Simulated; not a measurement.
Entries from a set of simulations; values are calculated unless marked as measured.

### Puckered PAs monolayer in a perpendicular field

The cell holds 4 atoms: 2 P and 2 As. Cell: a = 4.387 Å, b = 3.521 Å, c = 20.469 Å, α = 90.0°, β = 90.0°, γ = 90.0°. Vacuum lies along c.

```xyz
4
Lattice="4.3870 0.0000 0.0000 0.0000 3.5206 0.0000 0.0000 0.0000 20.4686" Properties=species:S:1:pos:R:3
P     0.3035    0.0000    9.1868
As    1.8900    1.7603    9.0000
As    4.0835    0.0000   11.4686
P     2.4970    1.7603   11.2818
```

```yaml
method: plane-wave DFT, PBE-D3(BJ), built-in PAW (and 4 further levels or steps)
program: unnamed code
settings_of_one_run: cutoff 420 eV, 10×12×1 k-mesh, smearing width 0.02585 eV, 1 layers, stack puckered PAs monolayer, PAW set soft 2
cost: 13 runs, 14 min in all on 2 threads of Intel Xeon Platinum 8375C at 2.90GHz (Ice Lake), shared host (the runs of this entry)
notes: The program’s warnings: xc potential rough in thin density. Semilocal functionals give gaps that are too small, and excitons are not included. The field series itself is without spin-orbit coupling.
gap_without_field: 0.574 eV
ionisation_energy_upper_face: 4.43 eV
electron_affinity_upper_face: 3.85 eV
equivalent_conductor_thickness_atoms_held: 4.88 Å
equivalent_conductor_thickness_atoms_relaxed: 4.89 Å
largest_split_over_2k_that_stays_linear_in_k_at_0_v_a: 0 eV Å
largest_split_over_2k_that_stays_linear_in_k_at_0p2_v_a: 0 eV Å
```

The induced dipole equals that of a perfect conductor 4.88 Å thick, while the outer atoms lie 2.47 Å apart; an out-of-plane ε follows only once a thickness t is chosen, by 1 − 1/ε = 4.88 Å / t. The gap stays within 0.01 eV of 0.57 eV over the fields run, up to 0.3 V/Å in size.

[Logs are printed without paths, hosts, clocks, repeated set-up lines and the standing remarks that a program may print on its own settings, such as how far it seeks lower states.]

[Hosts, paths, dates, database ids (printed as entryN), source tags and the programs' standing remarks are cut or masked in the printed files.]

[Maps of the electrostatic potential energy from the program leave out the sawtooth potential of an applied field or a dipole correction, so their vacuum need not be flat; planar profiles and work functions include it.]
